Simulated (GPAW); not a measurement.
**Work function of 1T-CrSSe monolayer at several levels**

The cell holds 3 atoms: 1 Se, 1 Cr and 1 S. Cell: a = 3.380 Å, b = 3.380 Å, c = 20.866 Å, α = 90.0°, β = 90.0°, γ = 120.0°. Vacuum lies along c.

```
Se Cr S
1.0
     3.37964    0.00000    0.00000
    -1.68982    2.92686    0.00000
     0.00000    0.00000   20.86640
Se Cr S
1 1 1
Direct
  0.66667 0.33333 0.43132
  0.00000 0.00000 0.50853
  0.33333 0.66667 0.56869
```

| Property | Result |
| --- | --- |
| method | GPAW, PAW setups; slab in vacuum (and 2 further levels or steps) |
| program | GPAW 26.7.0 |
| settings of one run | mode pw, cutoff 400 eV, PBE, k mesh (12, 12), fermi-dirac smearing, smearing width 0.05 eV, nbands 160, dipole on, probe 6.8 Å, vac 9 Å, collinear spin, starting moments 0 3 0 μB |
| cost | 9 runs, 21 min in all on 1 thread of Intel Xeon Platinum 8375C at 2.90GHz (Ice Lake), shared host (the runs of this entry) |
| notes | The relaxation of atoms and cell ran in a fully periodic cell without the dipole layer, so the atoms of this polar layer felt a small spurious field. One magnetic start was tried; another order may lie lower. The layer’s cell and atoms come from the relaxation; spin-orbit coupling and temperature are left out. |
| work function, upper and lower face | 5.819 and 5.597 eV |
| dipole along the normal | -0.0120 e Å |

With plane waves and PBE the work function is 5.82 eV on the upper face and 5.60 eV on the lower. The two faces differ by 0.22 eV, the step that the slab's dipole makes (e p/(ε0 A) gives 0.22 eV), so the dipole layer is needed.

[Logs are printed without paths, hosts, clocks, repeated set-up lines and the standing remarks that a program may print on its own settings, such as how far it seeks lower states.]

[Hosts, paths, dates, database ids (printed as entryN), source tags and the programs' standing remarks are cut or masked in the printed files.]
